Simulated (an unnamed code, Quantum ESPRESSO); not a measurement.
## BaZrO3 (001), cubic perovskite: a film clamped to its substrate

A thin film takes the in-plane lattice of its substrate and is free along the normal. How do the free axis and the stress follow the misfit? The strained cell has c along the film normal; unstrained it is a = 4.1841 Å, b = 4.1841 Å, c = 4.1841 Å, α = 90.00°, β = 90.00°, γ = 90.00°, with 5 atoms. The symmetry of the cell is held, so distortions that would lower it, which this phase may prefer, aren't tested.

Calculated with Quantum ESPRESSO 7.5, PBEsol, GBRV 1.5 ultrasoft potentials, cutoff 680 eV, Fermi–Dirac smearing 0.02 eV, k-mesh 7×7×7, no spin polarisation, no spin-orbit coupling.

Relaxed positions at 0 %:

```
atom       x       y       z
  Ba  0.0000  0.0000  0.0000
  Zr  0.5000  0.5000  0.5000
   O  0.5000  0.5000  0.0000
   O  0.5000  0.0000  0.5000
   O  0.0000  0.5000  0.5000
```

| ε∥ (%) | a (Å) | c (Å) | ε⊥ (%) | σ (GPa, tension positive) |
| --- | --- | --- | --- | --- |
| −3 | 4.0585 | 4.2553 | 1.703 | −12.91 |
| −1 | 4.1422 | 4.2063 | 0.530 | −3.85 |
| 0 | 4.1841 | 4.1841 | 0.000 | 0.00 |
| 1 | 4.2259 | 4.1631 | −0.501 | 3.45 |
| 2 | 4.2678 | 4.1433 | −0.974 | 6.53 |
| 3 | 4.3096 | 4.1248 | −1.417 | 9.28 |

**Question.** A film of this kind shows the reflection with d = c/4 at 2θ = 93.506° (Cu Kα1, λ = 1.5406 Å). What are its in-plane strain and stress?

Least squares with y = y0 + y1 ε + y2 ε² (ε in %) gives ε⊥ = −0.001 + (−0.5194) ε + (0.0160) ε² and σ = −0.01 + (3.690) ε + (−0.202) ε² GPa. The linear terms put the ratio of free to applied strain at −0.519 and the biaxial modulus at 369 GPa.

Bragg's law gives c = 4λ/(2 sin θ) = 4.2301 Å, so ε⊥ = 1.099 %. Solving the quadratic for the root near zero gives ε∥ = −1.99 % and σ = −8.17 GPa. The run was made at −2 % and its stress is −8.13 GPa.

For a cubic crystal strained in (001), ε⊥/ε∥ = −R with R = 2C12/C11, the modulus is C11 + C12 − 2C12²/C11 = C11(1 + R/2 − R²/2), so C11 = 328 GPa and C12 = 85 GPa.

The negative ε² term means that the crystal stiffens in compression and softens in tension.

The same fit over all rows at other levels or in other programs gives the strain ratio = −0.513 with PBEsol (unnamed code).

Wall times in the study that this comes from, which may hold more runs than are used here (PBEsol, BaZrO3, 5 atoms, k-mesh 7×7×7), on shared hosts:

| program | run | cutoff | hardware | runs | wall time |
| --- | --- | --- | --- | --- | --- |
| unnamed code | cell relaxation | 600 eV | 4 threads of Arm Neoverse V2 | 1 | 3.4 s |
| unnamed code | cell relaxation and bands | 600 eV | 4 threads of Arm Neoverse V2 | 7 | 5.7 to 8.6 s each |

[Logs are printed without paths, hosts, clocks, repeated set-up lines and the standing remarks that a program may print on its own settings, such as how far it seeks lower states.]
